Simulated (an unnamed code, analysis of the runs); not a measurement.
# Scatterers in a linear Ag chain, part 3 of 4

Wanted: T(E), conductance and thermopower of the chain with each of a few defects.

unnamed code; DFT PBE, plane waves, PAW; relaxation of a chain's period (the session's first sound run).

So far, channels at the energy nearest the Fermi level, one spin: step 3 (the perfect wire) 1.

## 5. Transmission, 13 atoms, defect S placed at the side, top site

This step: DFT PBE, plane waves, PAW; transmission of a junction in a chain (unnamed code).

The cell is now read as a scatterer between two semi-infinite leads, named by two sites one period apart. The scattering states in its self-consistent potential are matched to the leads' states at each energy. One point across is taken, as for a wire in vacuum.

The input, input.yaml:

```yaml
crystal:
  lattice:
    - [7.5, 0.0, 0.0]
    - [0.0, 7.5, 0.0]
    - [0.0, 0.0, 31.8372231622]
  atoms:
    - { symbol: Ag, position: [0.5, 0.5, 0.0] }
    - { symbol: Ag, position: [0.5, 0.5, 0.083333333] }
    - { symbol: Ag, position: [0.5, 0.5, 0.166666667] }
    - { symbol: Ag, position: [0.5, 0.5, 0.25] }
    - { symbol: Ag, position: [0.5, 0.4962466209, 0.3380280666] }
    - { symbol: Ag, position: [0.5, 0.5122808446, 0.4256416583] }
    - { symbol: Ag, position: [0.5, 0.2886868398, 0.5] }
    - { symbol: Ag, position: [0.5, 0.5122808446, 0.5743583417] }
    - { symbol: Ag, position: [0.5, 0.4962466209, 0.6619719334] }
    - { symbol: Ag, position: [0.5, 0.5, 0.75] }
    - { symbol: Ag, position: [0.5, 0.5, 0.833333333] }
    - { symbol: Ag, position: [0.5, 0.5, 0.916666667] }
    - { symbol: S, position: [0.5, 0.5991282993, 0.5] }
kpoints:
  mp_grid: { grid: [1, 1, 4] }
scf:
  occupations: { method: fermi_dirac, width: 0.05 }
hamiltonian:
  xc: pbe
output:
  transmission:
    e_range: [-2, 2]
    de: 0.035
    kmesh: [1, 1]
    reduced_basis: true
    leads: [[11, 0]]
  dos: { projected: true, e_range: [-4, 3] }
  write_potential: true
  write_density: true
  volumetric_format: npy
  elf: true
```

Started as:

```
$ dft run input.yaml --threads 4 --pin off --max-ram 8192MiB --backend cpu --events-out ev --progress --plain --runs-dir out
```

Numbers of over 12 decimals in the logs are rounded to 6 here.

Output:

```text
[...]
Crystal: 13 atoms, lattice volume = 1790.844 Å³
Basis set: ecut = 420 eV, 35075 PW (Γ)
Bands: 141, of which v1, the nominal top of the filled ones, is band 117 counted from 1 (116 counted from 0)
Symmetry: 4 space group operations
[...]
k-points: 3 of 4
[...]
SCF iter   1: F=—  HF=-91973.298739 eV  |F-HF|=—  |Δ(HF+E_count)|=         —  Δρ=2.15e-3  dr2=4.64e-1  ethr=1.77e-3  ⟨swp⟩=7.3  Hψ=1838  notcnv=0  defer=8
[...]
SCF iter   9: F=-91973.256816 eV  HF=-91973.256816 eV  |F-HF|=3.52e-8  |Δ(HF+E_count)|=   3.43e-8  Δρ=1.11e-6  dr2=2.00e-8  ethr=4.27e-11  ⟨swp⟩=12.3  Hψ=1693  notcnv=0
SCF 1 converged in 9 iterations: F = -91973.256816 eV  dr2 = 2.00e-8
[...]
transmission: 40 of 240 steps passed
transmission: 80 of 240 steps passed
[...]
transmission: 240 of 240 steps passed
WARN: The output density's exchange-correlation potential varies sharply where the density is thin. Do not read a vacuum level from v_tot or v_xc, or from such a field of the output density. On a cell that repeats whose density bears no net charge and no dipole along the vacuum's axis use v_es (v_loc + v_h of the components); under efield.dipole_correction with no amplitude use v_es + v_field, which holds any externa [...]
SCF converged after 9 iterations
Free energy (F): -91973.256816 eV
[...]
Internal energy: -91973.228697 eV  (E = F + TS)
E sigma→0 (E₀):  -91973.242756 eV
Entropy (-TS):   -0.028118 eV (-2.163 meV/atom)
Fermi energy:    -2.440460 eV
[...]
--- Band table (eV) ---
  k-point 0: bands = [... 113 lower, -3.1983, -2.9983, -2.8950, -2.6927, -2.1513, -1.8117, -1.1833, -0.8606, ... 20 higher]
  k-point 1: bands = [... 113 lower, -3.1807, -2.9983, -2.9387, -2.6276, -2.2426, -1.6998, -1.2629, -0.8558, ... 20 higher]
  k-point 2: bands = [... 113 lower, -3.1605, -2.9983, -2.9762, -2.5531, -2.3346, -1.5609, -1.3847, -0.8525, ... 20 higher]
--- Transmission ---
  basis      : 497 plane waves across, 40 finite elements along
  points     : 1, standing for a mesh of 1 x 1
  unconverged: the k-mesh may be too coarse, since an axis without vacuum has one point: set a kmesh with more there, and mesh_tolerance
[...]
crystal 0  : Ag1, at the sites [11, 0], period 2.6531 Å, over 18.57 Å; its Hamiltonian steps by up to 86.2 meV: too much for a lead, lay more layers or, if its atoms are ordered, name the step of that order
[...]
filled         : 13.6 meV under the level at which it is neutral
    channels       : 1.000000e0 a spin
[...]
junction   : crystal 0 to crystal 0, 0.63 to 29.81 Å
    transmission   : 4.008979e-1 a spin
    error estimate : 4.614239e-5 a spin from the reduction of the transverse basis, at the most 9.339826e-5 at 1.045000 eV
    conductance    : 5.4734e13 S/m² at 300 K (5.4694e13 on every other energy)
    error estimate : 0.1 % from the energy spacing and 0.0 % from band edges of the leads and from resonances (wavevectors taken as independent; lower de), 0.0 % from the reduction of the transverse basis, 9.2 % from the steps of its leads' Hamiltonians or their offsets (lay more layers), 0.7 % from the distance to neutral
    resistance     : 1.1010e-2 Ω µm² beyond half of each lead's own
```

Elapsed: 47 s, on 4 threads of Arm Neoverse V2, shared host; peak memory 2.9 GiB.

Numbers from this step:

| Quantity | Value |
| --- | --- |
| energy at zero smearing | -91973.2428 eV |
| transmission at the energy nearest the Fermi level, one spin | 0.4009 |
| step of the lead's Hamiltonian | 86.2 meV |
| conductance of the junction | 0.3974 G₀ |

Table of transmission, one spin by energy, zero at the Fermi level:

energy (eV), transmission, one spin and a bar:
```
    -2.00      0.023 #
    -1.90      0.004 
    -1.79      0.000 
    -1.69      0.000 
    -1.58      0.000 
    -1.48      0.000 
    -1.37      0.000 
    -1.23      0.000 
    -1.12      0.000 
    -1.02      0.005 
    -0.92      0.015 
    -0.81      0.049 #
    -0.70      0.100 ###
    -0.60      0.140 ####
    -0.49      0.183 #####
    -0.39      0.245 #######
    -0.28      0.322 ##########
    -0.18      0.386 ############
    -0.07      0.409 ############
    -0.01      0.401 ############
     0.07      0.382 ###########
     0.17      0.346 ##########
     0.28      0.316 ##########
     0.38      0.300 #########
     0.48      0.299 #########
     0.59      0.315 #########
     0.69      0.352 ###########
     0.80      0.418 #############
     0.91      0.533 ################
     1.01      0.730 ######################
     1.11      0.977 #############################
     1.15      0.998 ##############################
     1.22      0.782 ########################
     1.36      0.157 #####
     1.47      0.027 #
     1.57      0.001 
     1.68      0.002 
     1.78      0.009 
     1.89      0.015 
     1.99      0.019 #
```

Open channels of the lead, one spin against energy, zero at the Fermi level:

```tsv
energy (eV)	open channels of the lead, one spin
-2.000	3
-1.895	3
-1.790	1
-1.685	0
-1.615	0
-1.510	0
-1.405	0
-1.300	0
-1.195	0
-1.090	0
-0.985	1
-0.915	1
-0.810	1
-0.705	1
-0.600	1
-0.495	1
-0.390	1
-0.285	1
-0.215	1
-0.110	1
-0.005	1
0.100	1
0.205	1
0.310	1
0.415	1
0.485	1
0.590	1
0.695	1
0.800	1
0.905	1
1.010	1
1.115	1
1.185	1
1.290	1
1.395	1
1.500	1
1.605	1
1.710	1
1.815	1
1.885	1
```

Projected DOS an atom over height of the atomic layer and energy from the Fermi level. Layers: Ag Ag Ag Ag Ag Ag AgS Ag Ag Ag Ag Ag (hydrogen named only where alone); broadened by a Gaussian of 0.15 eV, since few k-points sample the long cell.

Ten even steps from '0' (0.1 states/eV) to '9' (14.4 states/eV), each cell a mean:
```
000000000000
000000000000
000000000000
000000000000
000000000000
000000000000
000000000000
000000000000
000000100000
000000000000
000000000000
000000000000
000001110000
111100000111
212230003221
525290009252
756561016565
352615051625
121317171312
122213131222
121101110112
000001210000
```
Columns: height of the atomic layer (Å) from 0 to 29.2 (not evenly spaced); rows upwards: energy from the Fermi level (eV) from -3.98 to 1.47.

Electrostatic potential energy in the cb plane at fractional x = 0.500, with atoms of Ag and S within 0.2 Å of it. With pseudopotentials it is smooth inside the atoms' cores, unlike the true potential.

Values in eV, 11 rows by 16 columns, each cell a mean:
```
  3   3   3   3   3   2   2   2   2   2   2   2   3   3   3   3
  3   3   3   3   3   2   2   2   2   2   2   2   3   3   3   3
  2   2   2   2   2   2   2   0  -1   2   2   2   2   2   2   2
 -2   1   0  -1   1  -4  -2 -16 -27  -2  -5   0   0  -2   1  -1
-28  -4 -18 -22  -4 -29 -20 -24 -33 -11 -33 -11 -11 -27  -4 -19
-38  -8 -29 -34  -6 -35 -26  -9 -16 -12 -39 -15 -20 -38  -8 -28
-19  -2 -13 -17  -1 -14  -9 -10 -18  -5 -16  -4  -8 -20  -2 -12
  0   2   1   0   2   1   0 -25 -37  -5   0   1   1   0   2   1
  2   2   2   2   2   2   1 -18 -29  -3   2   2   2   2   3   2
  3   3   3   3   3   2   1  -3  -5   0   2   2   3   3   3   3
  3   3   3   3   3   2   2   1   0   1   2   2   3   3   3   3
```
Columns run along c (16.0 Å, from fractional 0.25 to 0.75 of the cell; values clipped at the 3rd and 97th percentile), rows up along b (7.5 Å). Atoms in or near the plane, at fractional coordinates: Ag at (0.25, 0.50), Ag at (0.34, 0.50), Ag at (0.43, 0.51), Ag at (0.50, 0.29), Ag at (0.57, 0.51), Ag at (0.66, 0.50), Ag at (0.75, 0.50), S at (0.50, 0.60).

Valence density in the cb plane at fractional x = 0.500, with atoms of Ag and S within 0.2 Å of it. It is the smooth field of the valence electrons, not physical close to the nuclei.

Ten steps, logarithmic in the rise over the least value, from '0' (0 e/Å³) to '9' (18 e/Å³), each cell a mean:
```
00000000000000000000000000000000000000000000
00000000000000000000000000000000000000000000
00000000000000000000000000000000000000000000
00000000000000000000000000000000000000000000
00000000000000000000011110000000000000000000
00000000000000000001233321000000000000000000
11100011111000122112333332112210000111100011
54310124442111456422332332245542112344210124
88521247874213688732333332378873124787521257
99731269996214799842333332489984225899631379
99631258985213688732223222368863125898621368
66421136763111455421234321245542113676411246
32110012321000122112477742112210001233110112
10000001100000000012689962100000000011000000
00000000000000000002589862000000000000000000
00000000000000000001467641000000000000000000
00000000000000000000133310000000000000000000
00000000000000000000001000000000000000000000
00000000000000000000000000000000000000000000
00000000000000000000000000000000000000000000
```
Columns run along c (16.0 Å, from fractional 0.25 to 0.75 of the cell), rows up along b (7.5 Å). Atoms in or near the plane, at fractional coordinates: Ag at (0.25, 0.50), Ag at (0.34, 0.50), Ag at (0.43, 0.51), Ag at (0.50, 0.29), Ag at (0.57, 0.51), Ag at (0.66, 0.50), Ag at (0.75, 0.50), S at (0.50, 0.60).

ELF in the cb plane at fractional x = 0.500, with atoms of Ag and S within 0.2 Å of it. It is the smooth field of the valence electrons, not physical close to the nuclei.

Ten even steps from '0' (0.00) to '9' (0.85), each cell a mean:
```
00000001110000000000000000000000000111000000
00000001110000000000000000000000000111000000
00000001110000000000011100000000000111000000
11000011111000000001345431000000001111110001
11111112221110111013688863101110011222111111
11111122222111111115899985211111112222211111
22211122222211222226986896222221122222211122
44321224432212355326940396235532122344221234
76521246764213577625851485257763123676421246
98631258975213699733787883369963124798521258
88521257874212577632456542257752124787521257
65421235653211355421223321235532123565321235
33211123332211222212356532122221122333221123
22111122222111112112579852112111112222211112
11111112222111111112579752111111112222111111
11100111111100001112356542111000011111110011
00000011111000000011223221100000001111100000
00000001110000000000000000000000000111000000
00000001110000000000000000000000000111000000
00000001110000000000000000000000000111000000
```
Columns run along c (16.0 Å, from fractional 0.25 to 0.75 of the cell), rows up along b (7.5 Å). Atoms in or near the plane, at fractional coordinates: Ag at (0.25, 0.50), Ag at (0.34, 0.50), Ag at (0.43, 0.51), Ag at (0.50, 0.29), Ag at (0.57, 0.51), Ag at (0.66, 0.50), Ag at (0.75, 0.50), S at (0.50, 0.60).

By hand: the program gives 5.4734 × 10^13 S/m² over the cell's cross-section of 56.25 Å² = 5.625 × 10^-19 m², so one cell conducts 3.079 × 10^-5 S. Divided by G0 = 2e²/h = 7.748 × 10^-5 S this is 0.397 G0, a resistance of 32.5 kΩ.

The conductance is 0.397 G₀, with 1 channel a spin open in the lead. The lead's Hamiltonian steps by 86.2 meV, which the program calls too much for a lead. The largest term of the program's error estimate is 9 %.

## 6. Landauer integrals, 13 atoms

This step: Landauer integrals over the computed T(E), interpolated linearly between its energies (analysis of the runs above).

Conductance and thermopower are moments of T(E) over the thermal window; sliding the window along E stands for a gate that leaves T(E) rigid.

This step gave:

```
conductance at 300 K, interpolated from T(E) : 0.3971 G₀
thermopower at 300 K                         : 3.513 μV/K
Lorenz number over L0                        : 0.9796
```

T(E) held rigid; rough near sharp steps of T(E). Table of conductance at 300 K by shift of the leads' level:

```tsv
shift of the leads' level (eV)	conductance at 300 K (G₀)
-1.05	0.00400
-0.95	0.0119
-0.80	0.0550
-0.70	0.101
-0.55	0.160
-0.45	0.209
-0.30	0.310
-0.20	0.372
-0.05	0.404
0.05	0.385
0.20	0.337
0.30	0.313
0.45	0.299
0.55	0.309
0.70	0.357
0.80	0.424
0.95	0.616
1.05	0.824
1.20	0.820
1.30	0.388
1.45	0.0496
1.55	0.00667
```

T(E) held rigid; rough near sharp steps of T(E). Thermopower at 300 K against shift of the leads' level:

```tsv
shift of the leads' level (eV)	thermopower at 300 K (μV/K)
-1.05	-106
-1.00	-80.6
-0.90	-81.9
-0.85	-71.5
-0.75	-43.1
-0.70	-31.5
-0.65	-23.9
-0.55	-19.1
-0.50	-19.6
-0.40	-20.0
-0.35	-18.8
-0.30	-16.5
-0.20	-9.52
-0.15	-5.69
-0.05	1.03
0.00	3.51
0.05	5.27
0.15	6.63
0.20	6.36
0.30	4.42
0.35	2.98
0.45	-0.430
0.50	-2.29
0.55	-4.21
0.65	-8.21
0.70	-10.3
0.80	-14.9
0.85	-17.3
0.90	-19.6
1.00	-21.3
1.05	-17.7
1.15	7.27
1.20	28.6
1.25	52.2
1.35	94.1
1.40	112
1.50	158
1.55	200
```

The two levels move by half the bias each and T(E) is held rigid. Current from the zero-bias T(E) against bias:

```tsv
bias (V)	current from the zero-bias T(E) (μA)
0.000	0
0.100	3.07
0.200	6.10
0.300	9.04
0.400	11.9
0.500	14.5
0.600	17.0
0.700	19.4
0.800	21.5
0.900	23.6
1.000	25.5
1.100	27.3
1.200	29.1
1.300	30.9
1.400	32.7
1.500	34.4
1.600	36.3
1.700	38.2
1.800	40.2
1.900	42.5
2.000	45.1
```

By hand, Mott's formula: S = −(π²k²T/3e) d ln T/dE, and π²k²T/3e = 7.33 μV/K × eV at 300 K. The computed T is 0.409 at -0.075 eV and 0.382 at +0.065 eV, so d ln T/dE ≈ -0.492 per eV and S ≈ 3.61 μV/K, against 3.51 from the integrals.

The thermopower is 3.51 μV/K. The Lorenz ratio is 0.98, where the Wiedemann-Franz law gives 1. Moving the level by up to 0.1 eV either way gives -2.1 to 6.3 μV/K.

## 7. Transmission, 12 atoms, defect one atom moved sideways, not relaxed

This step: DFT PBE, plane waves, PAW; transmission of a junction in a chain (unnamed code).

System of this step: linear Ag chain, one atom moved sideways, not relaxed. The cell holds 12 atoms: 12 Ag. Its edges and angles: a = 7.500 Å, b = 7.500 Å, c = 31.837 Å, α = 90.0°, β = 90.0°, γ = 90.0°. Regions: held atoms, 8 atoms (8 Ag); free atoms, 4 atoms (4 Ag). Vacuum lies along a and b. The structure's axis is c.

The transmission is computed for this geometry in the same way.

The input, input.yaml:

```yaml
crystal:
  lattice:
    - [7.5, 0.0, 0.0]
    - [0.0, 7.5, 0.0]
    - [0.0, 0.0, 31.8372231622]
  atoms:
    - { symbol: Ag, position: [0.5, 0.5, 0.0] }
    - { symbol: Ag, position: [0.5, 0.5, 0.083333333] }
    - { symbol: Ag, position: [0.5, 0.5, 0.166666667] }
    - { symbol: Ag, position: [0.5, 0.5, 0.25] }
    - { symbol: Ag, position: [0.5, 0.5, 0.333333333] }
    - { symbol: Ag, position: [0.5, 0.5, 0.416666667] }
    - { symbol: Ag, position: [0.606666667, 0.5, 0.5] }
    - { symbol: Ag, position: [0.5, 0.5, 0.583333333] }
    - { symbol: Ag, position: [0.5, 0.5, 0.666666667] }
    - { symbol: Ag, position: [0.5, 0.5, 0.75] }
    - { symbol: Ag, position: [0.5, 0.5, 0.833333333] }
    - { symbol: Ag, position: [0.5, 0.5, 0.916666667] }
kpoints:
  mp_grid: { grid: [1, 1, 4] }
scf:
  occupations: { method: fermi_dirac, width: 0.05 }
hamiltonian:
  xc: pbe
output:
  transmission:
    e_range: [-2, 2]
    de: 0.035
    kmesh: [1, 1]
    reduced_basis: true
    leads: [[11, 0]]
  dos: { projected: true, e_range: [-4, 3] }
  write_potential: true
  write_density: true
  volumetric_format: npy
```

Output:

```text
[...]
Crystal: 12 atoms, lattice volume = 1790.844 Å³
Basis set: ecut = 420 eV, 35075 PW (Γ)
Bands: 137, of which v1, the nominal top of the filled ones, is band 114 counted from 1 (113 counted from 0)
Symmetry: 4 space group operations
[...]
k-points: 3 of 4
[...]
SCF iter   1: F=—  HF=-91070.603472 eV  |F-HF|=—  |Δ(HF+E_count)|=         —  Δρ=1.27e-3  dr2=3.48e-2  ethr=1.77e-3  ⟨swp⟩=7.7  Hψ=1717  notcnv=0  defer=4
[...]
SCF iter   7: F=-91070.630357 eV  HF=-91070.630357 eV  |F-HF|=3.84e-8  |Δ(HF+E_count)|=   1.12e-7  Δρ=2.42e-6  dr2=9.41e-8  ethr=4.39e-11  ⟨swp⟩=13.3  Hψ=1685  notcnv=0
SCF 1 converged in 7 iterations: F = -91070.630357 eV  dr2 = 9.41e-8
[...]
transmission: 40 of 240 steps passed
transmission: 80 of 240 steps passed
[...]
transmission: 240 of 240 steps passed
[...]
SCF converged after 7 iterations
Free energy (F): -91070.630357 eV
[...]
Internal energy: -91070.587780 eV  (E = F + TS)
E sigma→0 (E₀):  -91070.609068 eV
Entropy (-TS):   -0.042577 eV (-3.548 meV/atom)
Fermi energy:    -2.593787 eV
[...]
--- Band table (eV) ---
  k-point 0: bands = [... 110 lower, -3.5902, -3.2481, -3.2459, -2.5994, -2.5911, -1.5499, -1.4957, -0.0912, ... 19 higher]
  k-point 1: bands = [... 110 lower, -3.5298, -3.3582, -3.1170, -2.7932, -2.3707, -1.8352, -1.1833, -0.4314, ... 19 higher]
  k-point 2: bands = [... 110 lower, -3.4534, -3.4507, -2.9682, -2.9645, -2.1313, -2.1034, -0.8598, -0.7742, ... 19 higher]
--- Transmission ---
  basis      : 497 plane waves across, 40 finite elements along
  points     : 1, standing for a mesh of 1 x 1
[...]
filled         : 0.1 meV under the level at which it is neutral
    channels       : 1.000000e0 a spin
[...]
junction   : crystal 0 to crystal 0, 0.63 to 29.81 Å
    transmission   : 9.990439e-1 a spin
[...]
conductance    : 1.3761e14 S/m² at 300 K (1.3761e14 on every other energy)
[...]
resistance     : 7.3678e-6 Ω µm² beyond half of each lead's own
```

Run time: 32 s. Hardware: 4 threads; peak memory 2.8 GiB; 2 min of CPU time.

Numbers from this step:

```yaml
energy_at_zero_smearing: -91070.6091 eV
transmission_at_the_energy_nearest_the_fermi_level_one_spin: 0.9990
step_of_the_lead_s_hamiltonian: 4.4 meV
conductance_of_the_junction: 0.9990 G₀
```

Table of transmission, one spin by energy, zero at the Fermi level:

```tsv
energy (eV)	transmission, one spin
-2.00	1.15
-1.90	0.0286
-1.79	0.0238
-1.69	0
-1.58	0
-1.48	0
-1.37	0
-1.23	0
-1.12	0
-1.02	0.995
-0.92	0.999
-0.81	1.000
-0.70	1.000
-0.60	1.000
-0.49	1.000
-0.39	1.000
-0.28	1.000
-0.18	1.000
-0.07	0.999
-0.01	0.999
0.07	0.999
0.17	0.998
0.28	0.996
0.38	0.995
0.48	0.993
0.59	0.991
0.69	0.990
0.80	0.988
0.91	0.986
1.01	0.984
1.11	0.982
1.22	0.980
1.36	0.978
1.47	0.975
1.57	0.973
1.68	0.971
1.78	0.968
1.89	0.966
1.99	0.963
```

Open channels of the lead, one spin against energy, zero at the Fermi level:

```tsv
energy (eV)	open channels of the lead, one spin
-2.00	3
-1.90	1
-1.79	1
-1.69	0
-1.58	0
-1.48	0
-1.37	0
-1.23	0
-1.12	0
-1.02	1
-0.92	1
-0.81	1
-0.70	1
-0.60	1
-0.49	1
-0.39	1
-0.28	1
-0.18	1
-0.07	1
-0.01	1
0.07	1
0.17	1
0.28	1
0.38	1
0.48	1
0.59	1
0.69	1
0.80	1
0.91	1
1.01	1
1.11	1
1.22	1
1.36	1
1.47	1
1.57	1
1.68	1
1.78	1
1.89	1
1.99	1
```

Projected DOS an atom over height of the atomic layer and energy from the Fermi level. Layers: Ag Ag Ag Ag Ag Ag Ag Ag Ag Ag Ag Ag (hydrogen named only where alone); broadened by a Gaussian of 0.15 eV, since few k-points sample the long cell.

Values in states/eV, 22 rows by 12 columns, each cell a mean:
```
0.1 0.3 0.3 0.2 0.2 0.3 0.2 0.3 0.2 0.2 0.3 0.3
0.2 0.2 0.3 0.2 0.2 0.2 0.2 0.2 0.2 0.2 0.3 0.2
0.4 0.2 0.2 0.3 0.2 0.3 0.3 0.3 0.2 0.3 0.2 0.2
0.4 0.2 0.3 0.3 0.2 0.3 0.3 0.3 0.2 0.3 0.3 0.2
0.3 0.4 0.3 0.3 0.3 0.3 0.4 0.3 0.3 0.3 0.3 0.4
0.3 0.4 0.3 0.4 0.4 0.3 0.4 0.3 0.4 0.4 0.3 0.4
0.4 0.4 0.4 0.4 0.4 0.4 0.4 0.4 0.4 0.4 0.4 0.4
0.5 0.5 0.5 0.5 0.5 0.5 0.5 0.5 0.5 0.5 0.5 0.5
0.7 0.7 0.7 0.7 0.7 0.7 0.7 0.7 0.7 0.7 0.7 0.7
1.1 1.1 1.2 1.1 1.1 1.1 1.1 1.1 1.1 1.1 1.2 1.1
1.0 1.0 1.0 0.9 1.0 1.0 1.0 1.0 1.0 0.9 1.0 1.0
0.2 0.2 0.2 0.2 0.2 0.2 0.2 0.2 0.2 0.2 0.2 0.2
0.7 0.7 0.7 0.7 0.6 0.3 0.2 0.3 0.6 0.7 0.7 0.7
2.5 2.5 2.5 2.7 2.7 1.9 1.3 1.9 2.7 2.7 2.5 2.5
3.4 3.3 3.2 3.2 3.9 3.5 2.7 3.5 3.9 3.2 3.2 3.3
5.8 5.7 5.9 5.3 5.9 5.6 4.7 5.6 5.9 5.3 5.9 5.7
9.8 9.6 9.8 9.8 9.4 9.9 9.7 9.9 9.4 9.8 9.8 9.6
6.0 6.3 6.0 6.4 5.8 6.7 8.9 6.7 5.8 6.4 6.0 6.3
2.7 2.7 2.7 2.7 2.6 3.3 4.6 3.3 2.6 2.7 2.7 2.7
3.0 3.2 3.0 3.2 3.3 3.2 3.2 3.2 3.3 3.2 3.0 3.2
2.8 2.6 2.7 2.9 2.4 2.2 2.1 2.2 2.4 2.9 2.7 2.6
0.8 0.9 1.0 0.8 0.7 1.2 1.3 1.2 0.7 0.8 1.0 0.9
```
Columns: height of the atomic layer (Å) from 0 to 29.2; rows upwards: energy from the Fermi level (eV) from -3.98 to 1.47.

The conductance is 0.999 G₀, with 1 channel a spin open in the lead. The lead's Hamiltonian steps by 4.4 meV, which the program lets pass, though it counts in the error estimate.

[end of part 3 of 4]

[Logs are printed without paths, hosts, clocks, repeated set-up lines and the standing remarks that a program may print on its own settings, such as how far it seeks lower states.]

[Hosts, paths, dates, database ids (printed as entryN), source tags and the programs' standing remarks are cut or masked in the printed files.]
